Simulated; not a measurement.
**Simulated STM of Cr(110)-(rectangular two-atom cell)-Sn surface alloy**

What would an STM show on Cr(110)-(rectangular two-atom cell)-Sn surface alloy at several biases?

Calculated with an electronic-structure code; plane-wave DFT, PBE-D3(BJ), built-in PAW, in the first sound run; inputs show where later runs differ.

### Step 1. The structure

The cell holds 8 atoms: 7 Cr and 1 Sn. Its edges and angles: a = 4.073 Å, b = 2.880 Å, c = 23.409 Å, α = 90.0°, β = 90.0°, γ = 90.0°. Vacuum lies along c.

As a file:

```cif
data_structure
_symmetry_space_group_name_H-M 'P 1'
_symmetry_Int_Tables_number 1
_cell_length_a 4.0729
_cell_length_b 2.8800
_cell_length_c 23.4094
_cell_angle_alpha 90.000
_cell_angle_beta 90.000
_cell_angle_gamma 90.000
_cell_volume 274.59
loop_
_atom_site_label
_atom_site_type_symbol
_atom_site_fract_x
_atom_site_fract_y
_atom_site_fract_z
_atom_site_occupancy
Cr1 Cr 0.00000 0.00000 0.36310 1
Cr2 Cr 0.50000 0.50000 0.36310 1
Cr3 Cr 0.00000 0.50000 0.45010 1
Cr4 Cr 0.50000 0.00000 0.45010 1
Cr5 Cr 0.00000 0.00000 0.53709 1
Cr6 Cr 0.50000 0.50000 0.53709 1
Cr7 Cr 0.00000 0.50000 0.62408 1
Sn8 Sn 0.50000 0.00000 0.63690 1
```

### Step 2. Relaxing the slab

The structure is relaxed first, because levels and dipoles at a surface follow the positions of the outer atoms.

The input, input.yaml:

```yaml
crystal:
  lattice:
    - [4.0729350596, 0.0, 0.0]
    - [0.0, 2.88, 0.0]
    - [0.0, 0.0, 23.4094025895]
  atoms:
    - { symbol: Cr, position: [0.0, 0.0, 0.3631019616] }
    - { symbol: Cr, position: [0.5, 0.5, 0.3631019616] }
    - { symbol: Cr, position: [0.0, 0.5, 0.4500955327] }
    - { symbol: Cr, position: [0.5, 0.0, 0.4500955327] }
    - { symbol: Cr, position: [0.0, 0.0, 0.5370891039] }
    - { symbol: Cr, position: [0.5, 0.5, 0.5370891039] }
    - { symbol: Cr, position: [0.0, 0.5, 0.6240826751] }
    - { symbol: Sn, position: [0.5, 0.0, 0.6368980384] }
kpoints:
  mp_grid: { grid: [7, 10, 1] }
hamiltonian:
  xc: pbe
  dispersion: d3bj
scf:
  occupations: { method: fermi_dirac, width: 0.1 }
  convergence: { dr2_threshold: 1.0e-08 }
efield:
  axis: 3
  dipole_correction: true
  ramp_position: 0.97
  ramp_width: 0.06
relax:
  f_tol: 0.015
  max_steps: 90
  constraints: [{ sites: [0, 1, 2, 3] }]
output:
  write_potential: true
  write_density: true
  volumetric_format: npy
```

Run with:

```bash
> dft run input.yaml --threads 2 --pin off --max-ram 3072MiB --backend cpu --events-out ev --progress --plain --runs-dir out
```

Numbers of over 12 decimals in the logs are rounded to 6 here.

Output:

```text
Engine: dft, x86_64-unknown-linux-gnu
Pseudopotentials: kind: paw
Pseudopotential: Cr, paw, valence charge 14, recommended cutoff 420 eV (normal), Cr.paw
Pseudopotential: Sn, paw, valence charge 14, recommended cutoff 420 eV (normal), Sn.paw
Functional definition: PBE
  parameter kappa = 0.804
  parameter beta = 0.066725
  exchange = pbe_x(kappa = kappa, mu = beta*pi^2/3)
  correlation = pbe_c(beta = beta)
Crystal: 8 atoms, lattice volume = 274.594 Å³
Basis set: ecut = 420 eV, 5383 PW (Γ), exchange–correlation on 60×40×320 points (8 copies of the dense FFT grid, shifted against one another)
Bands: 68, of which v1, the nominal top of the filled ones, is band 56 counted from 1 (55 counted from 0)
Symmetry: 4 space group operations
Space group: Pmm2 (ITA 25), of the structure as read, at distance tolerance 6.5e-5 Å
k-points: 24 of 70
Non-local potential: Cr, projectors of the file, l = 0: 3, l = 1: 2, l = 2: 3, l = 3: 1
Non-local potential: Sn, projectors of the file, l = 0: 2, l = 1: 2, l = 2: 2, l = 3: 2
PAW form: soft (Blöchl's): semilocal exchange-correlation on the pseudo side does not see the compensation charge
PAW one-centre angular grid: Cr, 590 points (default); XC on 64 Gauss nodes
PAW one-centre angular grid: Sn, 590 points (default); XC on 64 Gauss nodes
Initial density: superposition of atomic densities (neutral atoms: chi_scale 0, normalization atom), corrected by the library's trained network
Initial wavefunctions: pseudopotential atomic-orbital guess
Functional: x = pbe(κ = 0.804, μ = 0.219515), c = pbe(β = 0.066725)
SCF iter   1: F=—  HF=-29666.891591 eV  |F-HF|=—  |Δ(HF+E_count)|=         —  Δρ=9.70e-3  dr2=9.33e-1  ethr=1.77e-3  p=0.016 e·Å  D=1.06e-2 V/Å  ΔV_dip=-0.25 eV  dr2_dipole=1.94e-1  V_vac-E_F(+/−)=4.20/4.45 eV  ⟨swp⟩=8.3  Hψ=7241  notcnv=0
efield: sawtooth ramp at fractional position 0.9700 (set: `efield.ramp_position`, or a place that a band, a saddle search or an elastic batch's reference lends), width 0.0600; the density the first Hamiltonian is built on has a dipole p = 0.016 e·Å; the dipole correction subtracts the counter field D = 1.06e-2 V/Å, which shifts the + side's vacuum level by -0.25 eV against the − side's; the planar-averaged density in the ramp window peaks in size at 3.8e-5 e/Å³
preconditioner: auto → LDOS  [metal: Δε(μ)=0.046 eV  Ē_g=6.678 eV  σ=0.100 eV  W_gap=0.11  n_scr=56 (ndim 8)  ℏωp=16.8 eV  f_vac=0.573  D(μ)=8.23/eV (n_scr^D=56)  β→1.0]
SCF iter   2: F=—  HF=-29666.904234 eV  |F-HF|=—  |Δ(HF+E_count)|=   1.26e-2  Δρ=1.26e-2  dr2=6.17e-1  ethr=8.33e-4  p=0.039 e·Å  D=2.57e-2 V/Å  ΔV_dip=-0.60 eV  dr2_dipole=2.66e-2  V_vac-E_F(+/−)=4.21/4.81 eV  ⟨swp⟩=2.2  Hψ=2196  notcnv=0
SCF iter   3: F=—  HF=-29666.877290 eV  |F-HF|=—  |Δ(HF+E_count)|=   2.69e-2  Δρ=1.72e-3  dr2=1.11e-2  ethr=5.51e-4  p=0.036 e·Å  D=2.40e-2 V/Å  ΔV_dip=-0.56 eV  dr2_dipole=1.01e-4  V_vac-E_F(+/−)=4.21/4.77 eV  ⟨swp⟩=2.4  Hψ=2216  notcnv=0
SCF iter   4: F=—  HF=-29666.876914 eV  |F-HF|=—  |Δ(HF+E_count)|=   3.76e-4  Δρ=5.66e-4  dr2=1.66e-3  ethr=9.87e-6  p=0.039 e·Å  D=2.57e-2 V/Å  ΔV_dip=-0.60 eV  dr2_dipole=2.29e-5  V_vac-E_F(+/−)=4.21/4.81 eV  ⟨swp⟩=2.4  Hψ=2411  notcnv=0
SCF iter   5: F=—  HF=-29666.876999 eV  |F-HF|=—  |Δ(HF+E_count)|=   8.52e-5  Δρ=4.45e-4  dr2=8.16e-4  ethr=1.48e-6  p=0.041 e·Å  D=2.72e-2 V/Å  ΔV_dip=-0.64 eV  dr2_dipole=5.82e-5  V_vac-E_F(+/−)=4.21/4.84 eV  ⟨swp⟩=2.0  Hψ=2130  notcnv=0
SCF iter   6: F=—  HF=-29666.877006 eV  |F-HF|=—  |Δ(HF+E_count)|=   6.91e-6  Δρ=9.86e-5  dr2=9.57e-5  ethr=7.28e-7  p=0.042 e·Å  D=2.77e-2 V/Å  ΔV_dip=-0.65 eV  dr2_dipole=4.14e-5  V_vac-E_F(+/−)=4.21/4.86 eV  ⟨swp⟩=1.8  Hψ=1824  notcnv=0
SCF iter   7: F=—  HF=-29666.877344 eV  |F-HF|=—  |Δ(HF+E_count)|=   3.38e-4  Δρ=8.36e-5  dr2=2.51e-5  ethr=8.54e-8  p=0.043 e·Å  D=2.83e-2 V/Å  ΔV_dip=-0.66 eV  dr2_dipole=7.67e-7  V_vac-E_F(+/−)=4.21/4.87 eV  ⟨swp⟩=2.0  Hψ=2228  notcnv=0
SCF iter   8: F=—  HF=-29666.877340 eV  |F-HF|=—  |Δ(HF+E_count)|=   3.78e-6  Δρ=1.64e-5  dr2=1.16e-6  ethr=2.24e-8  p=0.043 e·Å  D=2.85e-2 V/Å  ΔV_dip=-0.67 eV  dr2_dipole=2.24e-8  V_vac-E_F(+/−)=4.21/4.87 eV  ⟨swp⟩=2.0  Hψ=2127  notcnv=0
SCF iter   9: F=—  HF=-29666.877372 eV  |F-HF|=—  |Δ(HF+E_count)|=   3.18e-5  Δρ=1.47e-5  dr2=1.06e-6  ethr=1.04e-9  p=0.043 e·Å  D=2.86e-2 V/Å  ΔV_dip=-0.67 eV  dr2_dipole=4.02e-8  V_vac-E_F(+/−)=4.20/4.87 eV  ⟨swp⟩=2.8  Hψ=2765  notcnv=0
SCF iter  10: F=—  HF=-29666.877372 eV  |F-HF|=—  |Δ(HF+E_count)|=   3.09e-7  Δρ=4.33e-6  dr2=7.61e-8  ethr=9.44e-10  p=0.043 e·Å  D=2.86e-2 V/Å  ΔV_dip=-0.67 eV  dr2_dipole=4.01e-9  V_vac-E_F(+/−)=4.20/4.88 eV  ⟨swp⟩=2.0  Hψ=1777  notcnv=0
SCF iter  11: F=—  HF=-29666.877372 eV  |F-HF|=—  |Δ(HF+E_count)|=   1.13e-7  Δρ=2.70e-6  dr2=3.08e-8  ethr=6.79e-11  p=0.043 e·Å  D=2.87e-2 V/Å  ΔV_dip=-0.67 eV  dr2_dipole=2.44e-9  V_vac-E_F(+/−)=4.20/4.88 eV  ⟨swp⟩=2.4  Hψ=2412  notcnv=0
SCF iter  12: F=-29666.877372 eV  HF=-29666.877372 eV  |F-HF|=4.41e-9  |Δ(HF+E_count)|=   1.14e-8  Δρ=7.29e-7  dr2=1.60e-9  ethr=8.93e-12  p=0.043 e·Å  D=2.87e-2 V/Å  ΔV_dip=-0.67 eV  dr2_dipole=1.67e-11  V_vac-E_F(+/−)=4.20/4.88 eV  ⟨swp⟩=8.4  Hψ=10939  notcnv=0
SCF 1 converged in 12 iterations: F = -29666.877372 eV  dr2 = 1.60e-9
  greatest PAW one-centre occupation: 1.000 electrons in one spin orbital (limit 2), on the Cr atom at site 2 (counted from 0), in its partial waves of l = 0
relax step   1: F+E_penalty+E_count = -29666.87737244 eV  Δ(F+E_penalty+E_count) = +0.000e0 eV  max|allowed force component| = 1.366e0 eV/Å  Δτ_max = 0.0000 Å  (12 SCF iters, accepted)
Initial density: handed on by an earlier stage of this run
Initial wavefunctions: those handed on with the density
SCF iter   1: F=—  HF=-29667.278374 eV  |F-HF|=—  |Δ(HF+E_count)|=         —  Δρ=2.45e-2  dr2=6.56e0  ethr=3.10e-3  p=0.043 e·Å  D=2.87e-2 V/Å  ΔV_dip=-0.67 eV  dr2_dipole=1.56e0  V_vac-E_F(+/−)=4.16/4.83 eV  ⟨swp⟩=4.1  Hψ=3594  notcnv=0
efield: sawtooth ramp at fractional position 0.9700 (set: `efield.ramp_position`, or a place that a band, a saddle search or an elastic batch's reference lends), width 0.0600; the density the first Hamiltonian is built on has a dipole p = 0.043 e·Å; the dipole correction subtracts the counter field D = 2.87e-2 V/Å, which shifts the + side's vacuum level by -0.67 eV against the − side's; the planar-averaged density in the ramp window peaks in size at 5.8e-6 e/Å³
preconditioner: auto → LDOS  [metal: Δε(μ)=0.024 eV  Ē_g=6.636 eV  σ=0.100 eV  W_gap=0.06  n_scr=56 (ndim 8)  ℏωp=16.8 eV  f_vac=0.570  D(μ)=9.52/eV (n_scr^D=66)  β→1.0]
[...]
SCF iter  11: F=—  HF=-29667.253261 eV  |F-HF|=—  |Δ(HF+E_count)|=   1.30e-8  Δρ=1.90e-6  dr2=1.34e-8  ethr=8.93e-12  p=0.054 e·Å  D=3.59e-2 V/Å  ΔV_dip=-0.84 eV  dr2_dipole=6.42e-10  V_vac-E_F(+/−)=4.06/4.90 eV  ⟨swp⟩=11.1  Hψ=12006  notcnv=0
SCF iter  12: F=-29667.253261 eV  HF=-29667.253261 eV  |F-HF|=4.30e-9  |Δ(HF+E_count)|=   2.11e-8  Δρ=5.52e-7  dr2=1.56e-9  ethr=8.93e-12  p=0.054 e·Å  D=3.59e-2 V/Å  ΔV_dip=-0.84 eV  dr2_dipole=2.92e-10  V_vac-E_F(+/−)=4.06/4.90 eV  ⟨swp⟩=9.6  Hψ=9850  notcnv=0
SCF 3 converged in 12 iterations: F = -29667.253261 eV  dr2 = 1.56e-9
  greatest PAW one-centre occupation: 1.000 electrons in one spin orbital (limit 2), on the Cr atom at site 4 (counted from 0), in its partial waves of l = 0
relax step   3: F+E_penalty+E_count = -29667.25326097 eV  Δ(F+E_penalty+E_count) = -1.094e-1 eV  max|allowed force component| = 1.178e-1 eV/Å  Δτ_max = 0.1958 Å  (12 SCF iters, accepted)
[...]
relax step   4: F+E_penalty+E_count = -29667.25602770 eV  Δ(F+E_penalty+E_count) = -2.767e-3 eV  max|allowed force component| = 7.108e-2 eV/Å  Δτ_max = 0.0527 Å  (10 SCF iters, accepted)
SCF iter   1: F=—  HF=-29667.256774 eV  |F-HF|=—  |Δ(HF+E_count)|=         —  Δρ=1.11e-3  dr2=6.51e-3  ethr=5.95e-5  p=0.056 e·Å  D=3.67e-2 V/Å  ΔV_dip=-0.86 eV  dr2_dipole=9.38e-5  V_vac-E_F(+/−)=4.05/4.91 eV  ⟨swp⟩=2.1  Hψ=2883  notcnv=0
efield: sawtooth ramp at fractional position 0.9700 (set: `efield.ramp_position`, or a place that a band, a saddle search or an elastic batch's reference lends), width 0.0600; the density the first Hamiltonian is built on has a dipole p = 0.056 e·Å; the dipole correction subtracts the counter field D = 3.67e-2 V/Å, which shifts the + side's vacuum level by -0.86 eV against the − side's; the planar-averaged density in the ramp window peaks in size at 2.6e-6 e/Å³
preconditioner: auto → LDOS  [metal: Δε(μ)=0.007 eV  Ē_g=6.738 eV  σ=0.100 eV  W_gap=0.02  n_scr=56 (ndim 8)  ℏωp=16.8 eV  f_vac=0.568  D(μ)=9.57/eV (n_scr^D=66)  β→1.0]
SCF iter   2: F=—  HF=-29667.256618 eV  |F-HF|=—  |Δ(HF+E_count)|=   1.56e-4  Δρ=8.57e-4  dr2=2.77e-3  ethr=5.81e-6  p=0.055 e·Å  D=3.65e-2 V/Å  ΔV_dip=-0.86 eV  dr2_dipole=4.66e-5  V_vac-E_F(+/−)=4.05/4.90 eV  ⟨swp⟩=2.1  Hψ=2335  notcnv=0
SCF iter   3: F=—  HF=-29667.256405 eV  |F-HF|=—  |Δ(HF+E_count)|=   2.13e-4  Δρ=4.55e-4  dr2=7.47e-4  ethr=2.47e-6  p=0.055 e·Å  D=3.63e-2 V/Å  ΔV_dip=-0.85 eV  dr2_dipole=1.70e-5  V_vac-E_F(+/−)=4.06/4.90 eV  ⟨swp⟩=2.0  Hψ=2196  notcnv=0
SCF iter   4: F=—  HF=-29667.256364 eV  |F-HF|=—  |Δ(HF+E_count)|=   4.10e-5  Δρ=6.63e-5  dr2=1.52e-5  ethr=6.67e-7  p=0.055 e·Å  D=3.62e-2 V/Å  ΔV_dip=-0.85 eV  dr2_dipole=7.77e-7  V_vac-E_F(+/−)=4.06/4.90 eV  ⟨swp⟩=2.0  Hψ=2181  notcnv=0
SCF iter   5: F=—  HF=-29667.256590 eV  |F-HF|=—  |Δ(HF+E_count)|=   2.25e-4  Δρ=3.07e-5  dr2=3.18e-6  ethr=1.36e-8  p=0.055 e·Å  D=3.62e-2 V/Å  ΔV_dip=-0.85 eV  dr2_dipole=3.62e-8  V_vac-E_F(+/−)=4.06/4.90 eV  ⟨swp⟩=3.0  Hψ=2861  notcnv=0
SCF iter   6: F=—  HF=-29667.256642 eV  |F-HF|=—  |Δ(HF+E_count)|=   5.25e-5  Δρ=1.11e-5  dr2=4.20e-7  ethr=2.84e-9  p=0.055 e·Å  D=3.62e-2 V/Å  ΔV_dip=-0.85 eV  dr2_dipole=6.03e-9  V_vac-E_F(+/−)=4.06/4.90 eV  ⟨swp⟩=2.1  Hψ=2114  notcnv=0
SCF iter   7: F=—  HF=-29667.256643 eV  |F-HF|=—  |Δ(HF+E_count)|=   4.35e-7  Δρ=3.45e-6  dr2=5.10e-8  ethr=3.75e-10  p=0.055 e·Å  D=3.62e-2 V/Å  ΔV_dip=-0.85 eV  dr2_dipole=3.18e-9  V_vac-E_F(+/−)=4.06/4.90 eV  ⟨swp⟩=2.3  Hψ=2529  notcnv=0
SCF iter   8: F=-29667.256643 eV  HF=-29667.256643 eV  |F-HF|=1.58e-8  |Δ(HF+E_count)|=   1.24e-7  Δρ=1.05e-6  dr2=3.91e-9  ethr=8.93e-12  p=0.055 e·Å  D=3.62e-2 V/Å  ΔV_dip=-0.85 eV  dr2_dipole=2.62e-10  V_vac-E_F(+/−)=4.06/4.90 eV  ⟨swp⟩=10.7  Hψ=11639  notcnv=0
SCF 5 converged in 8 iterations: F = -29667.256643 eV  dr2 = 3.91e-9
relax step   5: F+E_penalty+E_count = -29667.25664283 eV  Δ(F+E_penalty+E_count) = -6.151e-4 eV  max|allowed force component| = 9.714e-3 eV/Å  Δτ_max = 0.0122 Å  (8 SCF iters, accepted)
NSCF: frozen V_eff on 24 k-points
the band table was solved once a step of the walk had ended and its energy, with any forces and stress, was formed, with the checks that follow a solve (6904 applications of the Hamiltonian). They found nothing against the state; the energy, forces and stress were not computed again (output.eigenvalues in the input reference)
WARN: The input density's exchange-correlation potential varies sharply where the density is thin. Do not read a vacuum level from v_tot or v_xc, or from such a field of the output density. On a cell that repeats whose density bears no net charge and no dipole along the vacuum's axis use v_es (v_loc + v_h of the components); under efield.dipole_correction with no amplitude use v_es + v_field, which holds any external [...]
SCF converged after 8 iterations
Free energy (F): -29667.256643 eV
Harris-Foulkes:  -29667.256643 eV  (|F-HF|=1.58e-8)
Internal energy: -29666.941700 eV  (E = F + TS)
E sigma→0 (E₀):  -29667.099172 eV
Entropy (-TS):   -0.314943 eV (-39.368 meV/atom)
Fermi energy:    4.093116 eV
Dipole field:    D = 0.036191 V/Å  (p = 0.054920 e·Å, saw-weighted, corrected)
Work function:   Φ+ = 4.0564 eV   Φ− = 4.9036 eV
Levels:          The Fermi level and band energies are counted from a zero that moves with the ramp; work functions are not
--- Per-component energies (eV) ---
  E_band       = -2667.789080
  E_kinetic    = 2590.563879
  E_local      = -170778.586769  (includes V_loc(G=0)·N_el)
  E_nonlocal   = 523.933704
  E_hartree    = 84188.978711
  E_xc         = -1359.408598
  E_vxc        = -1342.217742  (∫ρ·V_xc dr)
  E_paw        = -12506.077960  (= ΣΔE_a)
  E_vpaw       = -2040.021414  (= ΣTr[D̂ρ^β])
  E_aug_tail   = 0.002542  (compensation charges beyond the density's cutoff)
  E_efield     = 0.000994  (sawtooth field / dipole correction)
  E_vefield    = 0.585278  (∫n·V_field dr)
  E_ewald      = 67676.594207
  E_disp       = -2.942410  (pairwise vdW)
  E_smearing   = -0.314943  (= −TS)
  E_closure    = -0.000000  (closes the sum)
  Σ components = -29667.256643   (vs F -29667.256643, Δ=0.00e0)
--- Forces (eV/Å), atoms counted from 1 ---
  atom   1  Cr     0.00000000     0.00000000     0.86186851
  atom   2  Cr     0.00000000     0.00000000     0.75858976
  atom   3  Cr     0.00000000     0.00000000    -1.11918208
  atom   4  Cr     0.00000000     0.00000000    -0.49624837
  atom   5  Cr     0.00000000     0.00000000     0.00203146
  atom   6  Cr     0.00000000     0.00000000    -0.00143370
  atom   7  Cr     0.00000000     0.00000000    -0.00971388
  atom   8  Sn     0.00000000     0.00000000     0.00411997
  max |Σ_I F_I| component: 3.17e-5 eV/Å
--- Band table (eV; the first three rows and the last of 24) ---
  k-point 0: bands = [... 52 lower, 3.4468, 3.7793, 4.1940, 4.5461, 4.6419, 4.6789, 4.8648, 5.0788, ... 8 higher]
  k-point 1: bands = [... 52 lower, 3.3299, 3.8025, 3.9934, 4.3576, 4.5332, 4.6833, 4.9813, 5.1028, ... 8 higher]
  k-point 2: bands = [... 52 lower, 3.1778, 3.5085, 3.8818, 3.9674, 4.4062, 4.5027, 4.8045, 5.0587, ... 8 higher]
  k-point 23: bands = [... 52 lower, 3.7325, 3.8419, 3.9164, 4.7613, 4.8014, 4.9732, 5.1145, 5.1759, ... 8 higher]
--- Relaxed structure (5 steps of the walk, 5 accepted, 0 SCFs on fresh bases) ---
  F+E_penalty+E_count = -29667.25664283 eV   max|allowed force component| = 9.714e-3 eV/Å
  atoms:
    - { symbol: Cr, position: [0.0, 0.0, 0.363102] }
    - { symbol: Cr, position: [0.500000, 0.500000, 0.363102] }
    - { symbol: Cr, position: [0.0, 0.500000, 0.450096] }
    - { symbol: Cr, position: [0.500000, 0.0, 0.450096] }
    - { symbol: Cr, position: [0.0, 0.0, 0.534287] }
    - { symbol: Cr, position: [0.500000, 0.500000, 0.533885] }
    - { symbol: Cr, position: [0.0, 0.500000, 0.610866] }
    - { symbol: Sn, position: [0.500000, 0.0, 0.645390] }
```

It took 34 s on 2 threads of AMD EPYC 9R45, shared host; peak memory 0.79 GiB; 66 s of CPU time.

This run has no spin polarisation, although Cr can carry a moment.

Step by step:

| step | energy less that of the first step (eV) | largest force component (eV/Å) |
| --- | --- | --- |
| 1 | 0.0000 | 1.3663 |
| 2 | -0.2665 | 1.0312 |
| 3 | -0.3759 | 0.1178 |
| 4 | -0.3787 | 0.0711 |
| 5 | -0.3793 | 0.0097 |

The run keeps the 4 symmetry operations that it works with, so distortions that break them were not tested.

The atoms that moved most (Å):

| atom | dx | dy | dz | length |
| --- | --- | --- | --- | --- |
| Cr7 | 0.000 | 0.000 | -0.309 | 0.309 |
| Sn8 | 0.000 | 0.000 | 0.199 | 0.199 |
| Cr6 | 0.000 | 0.000 | -0.075 | 0.075 |
| Cr5 | 0.000 | 0.000 | -0.066 | 0.066 |

This step gave:

```
energy at zero smearing        : -29667.0992 eV
work function, upper face      : 4.056 eV
work function, lower face      : 4.904 eV
dipole along the normal        : 0.05492 e·Å
step between the vacuum levels : -0.8472 eV
```

The relaxation took 5 steps and lowered the energy by 0.38 eV; the largest force on the free atoms ends at 0.0097 eV/Å.

The work function of the upper face is 4.06 eV.

(Continued in part 2 of 3.)

[Logs are printed without paths, hosts, clocks, repeated set-up lines and the standing remarks that a program may print on its own settings, such as how far it seeks lower states.]

[Hosts, paths, dates, database ids (printed as entryN), source tags and the programs' standing remarks are cut or masked in the printed files.]
